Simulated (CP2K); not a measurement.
# Inner-shell spectrum of hydroxyethylene, part 2 of 3

Where do the core excitations of hydroxyethylene lie (C K and O K edges), and which settings decide that?

CP2K 2026.2; core excitations of hydroxyethylene by linear-response TDDFT with core-valence separation.

So far. Step 2 (Relaxing the start structure): The optimisation converged. Bond lengths (Å): C1–C2 1.336, C2–O3 1.381, C–H 1.087 to 1.093, O–H 0.971. Step 4 (GW2X correction, C K edge): Against PBEh(45%) in aug-cc-pVTZ, the leading lines move by +4.69 eV (C1, to 285.61) and +4.84 eV (C2, to 287.27).

**5. O K edge, PBEh(45%), aug-cc-pVTZ**

Level of this step: core excitations by linear-response TDDFT with core-valence separation, all-electron GAPW, PBEh(45%) (CP2K).

One atom of each bonding pattern is excited: O3 (bonded to C and H).

File run.inp:

```
&GLOBAL
  PROJECT mol
  RUN_TYPE ENERGY
  PRINT_LEVEL LOW
  PREFERRED_DIAG_LIBRARY SCALAPACK
&END GLOBAL
&FORCE_EVAL
  &DFT
    BASIS_SET_FILE_NAME EMSL_BASIS_SETS
    POTENTIAL_FILE_NAME POTENTIAL
    AUTO_BASIS RI_XAS MEDIUM
    CHARGE 0
    &MGRID
      CUTOFF 300
      REL_CUTOFF 50
      NGRIDS 5
    &END MGRID
    &QS
      METHOD GAPW
    &END QS
    &POISSON
      PERIODIC NONE
      PSOLVER WAVELET
    &END POISSON
    &SCF
      SCF_GUESS RESTART
      EPS_SCF 1.0E-07
      MAX_SCF 60
    &END SCF
    &XC
      &XC_FUNCTIONAL
        &HYB_GGA_XC_PBEH
          _BETA 0.45
        &END HYB_GGA_XC_PBEH
      &END XC_FUNCTIONAL
      &HF
        FRACTION 0.45
        &MEMORY
          MAX_MEMORY 4800
        &END MEMORY
      &END HF
    &END XC
    &XAS_TDP
      &DONOR_STATES
        DEFINE_EXCITED BY_INDEX
        ATOM_LIST 3
        STATE_TYPES 1s
        N_SEARCH 3
        LOCALIZE
      &END DONOR_STATES
      TAMM_DANCOFF T
      N_EXCITED 30
      GRID O 150 200
      &KERNEL
        RI_REGION 3
        &XC_FUNCTIONAL
          &HYB_GGA_XC_PBEH
            _BETA 0.45
          &END HYB_GGA_XC_PBEH
        &END XC_FUNCTIONAL
        &EXACT_EXCHANGE
          FRACTION 0.45
        &END EXACT_EXCHANGE
      &END KERNEL
    &END XAS_TDP
    &LOCALIZE
    &END LOCALIZE
  &END DFT
  &SUBSYS
    &CELL
      ABC 12 12 12
      PERIODIC NONE
    &END CELL
    &TOPOLOGY
      &CENTER_COORDINATES
      &END CENTER_COORDINATES
    &END TOPOLOGY
    &COORD
      C     1.026564    0.116810   -0.171827
      C    -0.224348   -0.130122    0.226580
      O    -1.323885    0.259078   -0.512997
      H     1.237941    0.640072   -1.102960
      H     1.857164   -0.212703    0.446253
      H    -0.446083   -0.655265    1.158956
      H    -2.127352   -0.017870   -0.044005
    &END COORD
    &KIND C
      BASIS_SET aug-cc-pVTZ
      POTENTIAL ALL
    &END KIND
    &KIND O
      BASIS_SET aug-cc-pVTZ
      POTENTIAL ALL
    &END KIND
    &KIND H
      BASIS_SET aug-cc-pVTZ
      POTENTIAL ALL
    &END KIND
  &END SUBSYS
&END FORCE_EVAL
```

Run with:

```bash
OMP_NUM_THREADS=2 cp2k.psmp -i run.inp -o run.out
```

Numbers of over 12 decimals in the logs are rounded to 6 here.

Output:

```text
 [... SCF ...]
 Total energy:                                              -153.700795
 [...]
  # Start of calculations for donor state of type 1s for atom   3 of kind O
    The following localized MO(s) have been associated with the donor state(s)
    based on the overlap with the components of a minimal STO basis:
                                             Spin   MO index     overlap(sum)
                                                1          1          0.99923
    The next best overlap for spin 1 is 0.00000 for MO with index    1
    Mulliken population analysis retricted to the associated MO(s) yields:
                                                  Spin  MO index     charge
                                                     1         1      1.000
    Calculations done:
    First singlet XAS excitation energy (eV):                530.230604
  !===========================================================================!
  !     End of TDDFPT driven X-rays absorption spectroscopy calculations      !
  !===========================================================================!
 ENERGY| Total FORCE_EVAL ( QS ) energy [hartree]           -153.700795
```

It took 30 s on 2 threads of Arm Neoverse V1, shared host; peak memory 2.8 GiB.

230 basis functions. The leading line of an atom is its first one with 35 % of the strongest within 2.5 eV of its lowest line over the strength cut. The first lines with a strength over 0.0015, states within 0.01 eV together:

| atom | energy (eV) | states | strength, one atom |
| --- | --- | --- | --- |
| O3 (bonded to C and H) | 530.23 | 1 | 0.0176 |
|  | 531.05 | 1 | 0.0131 |
|  | 532.56 | 1 | 0.0039 |
|  | 532.59 | 1 | 0.0039 |
|  | 533.17 | 1 | 0.0180 |
|  | 533.26 | 1 | 0.0018 |
|  | 533.40 | 1 | 0.0119 |

On this uncorrected scale the thresholds (GW2X ionisation energy less its shift, from the run below) lie at O3 533.6 eV; lines above them are discretised continuum.

Broadened with Gaussians of full width 0.5 eV, alike atoms added (oscillator strength per eV; rows of zeros left out):

| E (eV) | sum |
| --- | --- |
| 529.75 | 0.003 |
| 530.00 | 0.018 |
| 530.25 | 0.033 |
| 530.50 | 0.016 |
| 530.75 | 0.011 |
| 531.00 | 0.024 |
| 531.25 | 0.016 |
| 531.50 | 0.003 |
| 532.25 | 0.005 |
| 532.50 | 0.014 |
| 532.75 | 0.016 |
| 533.00 | 0.032 |
| 533.25 | 0.053 |
| 533.50 | 0.036 |
| 533.75 | 0.014 |
| 534.00 | 0.014 |
| 534.25 | 0.013 |
| 534.50 | 0.006 |
| 534.75 | 0.014 |
| 535.00 | 0.024 |
| 535.25 | 0.020 |
| 535.50 | 0.013 |
| 535.75 | 0.007 |
| 536.00 | 0.004 |
| 536.25 | 0.005 |
| 536.50 | 0.004 |
| 536.75 | 0.004 |
| 537.00 | 0.003 |
| 537.25 | 0.001 |
| 537.50 | 0.002 |
| 537.75 | 0.005 |
| 538.00 | 0.008 |
| 538.25 | 0.009 |
| 538.50 | 0.004 |
| 538.75 | 0.002 |
| 539.00 | 0.002 |
| 539.25 | 0.002 |
| 539.50 | 0.002 |
| 539.75 | 0.005 |
| 540.00 | 0.012 |
| 540.25 | 0.017 |

**6. GW2X correction, O K edge**

Changed: GW2X switched on. The orbitals of the earlier run with this functional and basis are copied in, so most of the SCF is skipped.

Changes to run.inp since step 5:

```diff
@@ -64,2 +64,4 @@
       &END KERNEL
+      &GW2X
+      &END GW2X
     &END XAS_TDP
```

Output:

```text
 [... SCF ...]
 Total energy:                                              -153.700795
 [...]
  # Start of calculations for donor state of type 1s for atom   3 of kind O
    The following localized MO(s) have been associated with the donor state(s)
    based on the overlap with the components of a minimal STO basis:
                                             Spin   MO index     overlap(sum)
                                                1          1          0.99923
[...]
5                        0.001101
      Final GW2X shift for this donor MO (eV):   3.554443
    Calculations done:
    First singlet XAS excitation energy (eV):                533.785046
    Ionization potentials for XPS (GW2X):                    537.148718
  !===========================================================================!
  !     End of TDDFPT driven X-rays absorption spectroscopy calculations      !
  !===========================================================================!
 ENERGY| Total FORCE_EVAL ( QS ) energy [hartree]           -152.945662
```

Elapsed: 32 s, on 2 threads; peak memory 3 GiB; 57 s of CPU time.

The closing ENERGY line (-152.946 Ha) differs from the SCF total energy (-153.701 Ha); it is printed after the GW2X step and isn't used here.

Against PBEh(45%) in aug-cc-pVTZ, the leading line moves by +3.55 eV, to 533.78 eV.

| atom | GW2X shift (eV) | core ionisation energy (eV) | leading line (eV) | term value (eV) |
| --- | --- | --- | --- | --- |
| O3 | 3.55 | 537.15 | 533.78 | 3.37 |

**7. Another functional, C K edge**

Changed: functional from PBEh(45%) to BHandHLYP.

File run.inp:

```
&GLOBAL
  PROJECT mol
  RUN_TYPE ENERGY
  PRINT_LEVEL LOW
  PREFERRED_DIAG_LIBRARY SCALAPACK
&END GLOBAL
&FORCE_EVAL
  &DFT
    BASIS_SET_FILE_NAME EMSL_BASIS_SETS
    POTENTIAL_FILE_NAME POTENTIAL
    AUTO_BASIS RI_XAS MEDIUM
    CHARGE 0
    &MGRID
      CUTOFF 300
      REL_CUTOFF 50
      NGRIDS 5
    &END MGRID
    &QS
      METHOD GAPW
    &END QS
    &POISSON
      PERIODIC NONE
      PSOLVER WAVELET
    &END POISSON
    &SCF
      SCF_GUESS ATOMIC
      EPS_SCF 1.0E-07
      MAX_SCF 60
    &END SCF
    &XC
      &XC_FUNCTIONAL
        &HYB_GGA_XC_BHANDHLYP
        &END HYB_GGA_XC_BHANDHLYP
      &END XC_FUNCTIONAL
      &HF
        FRACTION 0.5
        &MEMORY
          MAX_MEMORY 4800
        &END MEMORY
      &END HF
    &END XC
    &XAS_TDP
      &DONOR_STATES
        DEFINE_EXCITED BY_INDEX
        ATOM_LIST 1 2
        STATE_TYPES 1s 1s
        N_SEARCH 3
        LOCALIZE
      &END DONOR_STATES
      TAMM_DANCOFF T
      N_EXCITED 30
      GRID C 150 200
      &KERNEL
        RI_REGION 3
        &XC_FUNCTIONAL
          &HYB_GGA_XC_BHANDHLYP
          &END HYB_GGA_XC_BHANDHLYP
        &END XC_FUNCTIONAL
        &EXACT_EXCHANGE
          FRACTION 0.5
        &END EXACT_EXCHANGE
      &END KERNEL
    &END XAS_TDP
    &LOCALIZE
    &END LOCALIZE
  &END DFT
  &SUBSYS
    &CELL
      ABC 12 12 12
      PERIODIC NONE
    &END CELL
    &TOPOLOGY
      &CENTER_COORDINATES
      &END CENTER_COORDINATES
    &END TOPOLOGY
    &COORD
      C     1.026564    0.116810   -0.171827
      C    -0.224348   -0.130122    0.226580
      O    -1.323885    0.259078   -0.512997
      H     1.237941    0.640072   -1.102960
      H     1.857164   -0.212703    0.446253
      H    -0.446083   -0.655265    1.158956
      H    -2.127352   -0.017870   -0.044005
    &END COORD
    &KIND C
      BASIS_SET aug-cc-pVTZ
      POTENTIAL ALL
    &END KIND
    &KIND O
      BASIS_SET aug-cc-pVTZ
      POTENTIAL ALL
    &END KIND
    &KIND H
      BASIS_SET aug-cc-pVTZ
      POTENTIAL ALL
    &END KIND
  &END SUBSYS
&END FORCE_EVAL
```

Output:

```text
 [... SCF ...]
 Total energy:                                              -153.781778
 [...]
  # Start of calculations for donor state of type 1s for atom   1 of kind C
    The following localized MO(s) have been associated with the donor state(s)
    based on the overlap with the components of a minimal STO basis:
                                             Spin   MO index     overlap(sum)
                                                1          3          1.00976
[...]
Mulliken population analysis retricted to the associated MO(s) yields:
                                                  Spin  MO index     charge
                                                     1         2      1.013
    Calculations done:
    First singlet XAS excitation energy (eV):                284.359008
  !===========================================================================!
  !     End of TDDFPT driven X-rays absorption spectroscopy calculations      !
  !===========================================================================!
 ENERGY| Total FORCE_EVAL ( QS ) energy [hartree]           -153.781778
```

It took 85 s on 2 threads; peak memory 2.8 GiB; 2.6 min of CPU time.

Against PBEh(45%) in aug-cc-pVTZ, the leading lines move by +1.97 eV (C1, to 282.89) and +1.93 eV (C2, to 284.36); the strength of C1's goes from 0.0464 to 0.0505.

**8. Another functional, O K edge**

Changed: functional from PBEh(45%) to PBE.

Changes to run.inp since step 5:

```diff
@@ -25,3 +25,3 @@
     &SCF
-      SCF_GUESS RESTART
+      SCF_GUESS ATOMIC
       EPS_SCF 1.0E-07
@@ -31,12 +31,5 @@
       &XC_FUNCTIONAL
-        &HYB_GGA_XC_PBEH
-          _BETA 0.45
-        &END HYB_GGA_XC_PBEH
+        &PBE
+        &END PBE
       &END XC_FUNCTIONAL
-      &HF
-        FRACTION 0.45
-        &MEMORY
-          MAX_MEMORY 4800
-        &END MEMORY
-      &END HF
     &END XC
@@ -56,9 +49,5 @@
         &XC_FUNCTIONAL
-          &HYB_GGA_XC_PBEH
-            _BETA 0.45
-          &END HYB_GGA_XC_PBEH
+          &PBE
+          &END PBE
         &END XC_FUNCTIONAL
-        &EXACT_EXCHANGE
-          FRACTION 0.45
-        &END EXACT_EXCHANGE
       &END KERNEL
```

Output:

```text
 [... SCF ...]
 Total energy:                                              -153.687152
 [...]
  # Start of calculations for donor state of type 1s for atom   3 of kind O
    The following localized MO(s) have been associated with the donor state(s)
    based on the overlap with the components of a minimal STO basis:
                                             Spin   MO index     overlap(sum)
                                                1          1          0.99985
    The next best overlap for spin 1 is 0.00000 for MO with index    1
    Mulliken population analysis retricted to the associated MO(s) yields:
                                                  Spin  MO index     charge
                                                     1         1      1.000
    Calculations done:
    First singlet XAS excitation energy (eV):                510.643033
  !===========================================================================!
  !     End of TDDFPT driven X-rays absorption spectroscopy calculations      !
  !===========================================================================!
 ENERGY| Total FORCE_EVAL ( QS ) energy [hartree]           -153.687152
```

Wall time 38 s (2 threads); peak memory 1.1 GiB; 60 s of CPU time.

Against PBEh(45%) in aug-cc-pVTZ, the leading line moves by -19.59 eV, to 510.64 eV; the strength of O3's goes from 0.0176 to 0.0031, so the two may not be the same state. The next line of O3 over the strength cut lies 0.30 eV higher, against 0.82.

**9. GW2X on another functional, C K edge**

Changed: functional from PBEh(45%) to BHandHLYP and GW2X switched on. The orbitals of the earlier run with this functional and basis are copied in, so most of the SCF is skipped.

File run.inp:

```
&GLOBAL
  PROJECT mol
  RUN_TYPE ENERGY
  PRINT_LEVEL LOW
  PREFERRED_DIAG_LIBRARY SCALAPACK
&END GLOBAL
&FORCE_EVAL
  &DFT
    BASIS_SET_FILE_NAME EMSL_BASIS_SETS
    POTENTIAL_FILE_NAME POTENTIAL
    AUTO_BASIS RI_XAS MEDIUM
    CHARGE 0
    &MGRID
      CUTOFF 300
      REL_CUTOFF 50
      NGRIDS 5
    &END MGRID
    &QS
      METHOD GAPW
    &END QS
    &POISSON
      PERIODIC NONE
      PSOLVER WAVELET
    &END POISSON
    &SCF
      SCF_GUESS RESTART
      EPS_SCF 1.0E-07
      MAX_SCF 60
    &END SCF
    &XC
      &XC_FUNCTIONAL
        &HYB_GGA_XC_BHANDHLYP
        &END HYB_GGA_XC_BHANDHLYP
      &END XC_FUNCTIONAL
      &HF
        FRACTION 0.5
        &MEMORY
          MAX_MEMORY 4800
        &END MEMORY
      &END HF
    &END XC
    &XAS_TDP
      &DONOR_STATES
        DEFINE_EXCITED BY_INDEX
        ATOM_LIST 1 2
        STATE_TYPES 1s 1s
        N_SEARCH 3
        LOCALIZE
      &END DONOR_STATES
      TAMM_DANCOFF T
      N_EXCITED 30
      GRID C 150 200
      &KERNEL
        RI_REGION 3
        &XC_FUNCTIONAL
          &HYB_GGA_XC_BHANDHLYP
          &END HYB_GGA_XC_BHANDHLYP
        &END XC_FUNCTIONAL
        &EXACT_EXCHANGE
          FRACTION 0.5
        &END EXACT_EXCHANGE
      &END KERNEL
      &GW2X
      &END GW2X
    &END XAS_TDP
    &LOCALIZE
    &END LOCALIZE
  &END DFT
  &SUBSYS
    &CELL
      ABC 12 12 12
      PERIODIC NONE
    &END CELL
    &TOPOLOGY
      &CENTER_COORDINATES
      &END CENTER_COORDINATES
    &END TOPOLOGY
    &COORD
      C     1.026564    0.116810   -0.171827
      C    -0.224348   -0.130122    0.226580
      O    -1.323885    0.259078   -0.512997
      H     1.237941    0.640072   -1.102960
      H     1.857164   -0.212703    0.446253
      H    -0.446083   -0.655265    1.158956
      H    -2.127352   -0.017870   -0.044005
    &END COORD
    &KIND C
      BASIS_SET aug-cc-pVTZ
      POTENTIAL ALL
    &END KIND
    &KIND O
      BASIS_SET aug-cc-pVTZ
      POTENTIAL ALL
    &END KIND
    &KIND H
      BASIS_SET aug-cc-pVTZ
      POTENTIAL ALL
    &END KIND
  &END SUBSYS
&END FORCE_EVAL
```

Output:

```text
 [... SCF ...]
 Total energy:                                              -153.781778
 [...]
  # Start of calculations for donor state of type 1s for atom   1 of kind C
    The following localized MO(s) have been associated with the donor state(s)
    based on the overlap with the components of a minimal STO basis:
                                             Spin   MO index     overlap(sum)
                                                1          3          1.00976
[...]
4                        0.000003
      Final GW2X shift for this donor MO (eV):   2.363890
    Calculations done:
    First singlet XAS excitation energy (eV):                286.722903
    Ionization potentials for XPS (GW2X):                    292.177256
  !===========================================================================!
  !     End of TDDFPT driven X-rays absorption spectroscopy calculations      !
  !===========================================================================!
 ENERGY| Total FORCE_EVAL ( QS ) energy [hartree]           -152.944780
```

Wall time 40 s (2 threads); peak memory 3.2 GiB; 71 s of CPU time.

The closing ENERGY line (-152.945 Ha) differs from the SCF total energy (-153.782 Ha); it is printed after the GW2X step and isn't used here.

Against PBEh(45%) in aug-cc-pVTZ, the leading lines move by +4.18 eV (C1, to 285.10) and +4.29 eV (C2, to 286.72).

| atom | GW2X shift (eV) | core ionisation energy (eV) | leading line (eV) | term value (eV) |
| --- | --- | --- | --- | --- |
| C1 | 2.21 | 289.87 | 285.10 | 4.77 |
| C2 | 2.36 | 292.18 | 286.72 | 5.46 |

[end of part 2 of 3]

[Banner, clock and machine lines of the logs are left out without a mark of their own.]

[Logs are printed without paths, hosts, clocks, repeated set-up lines and the standing remarks that a program may print on its own settings, such as how far it seeks lower states.]

[Hosts, paths, dates, database ids (printed as entryN), source tags and the programs' standing remarks are cut or masked in the printed files.]
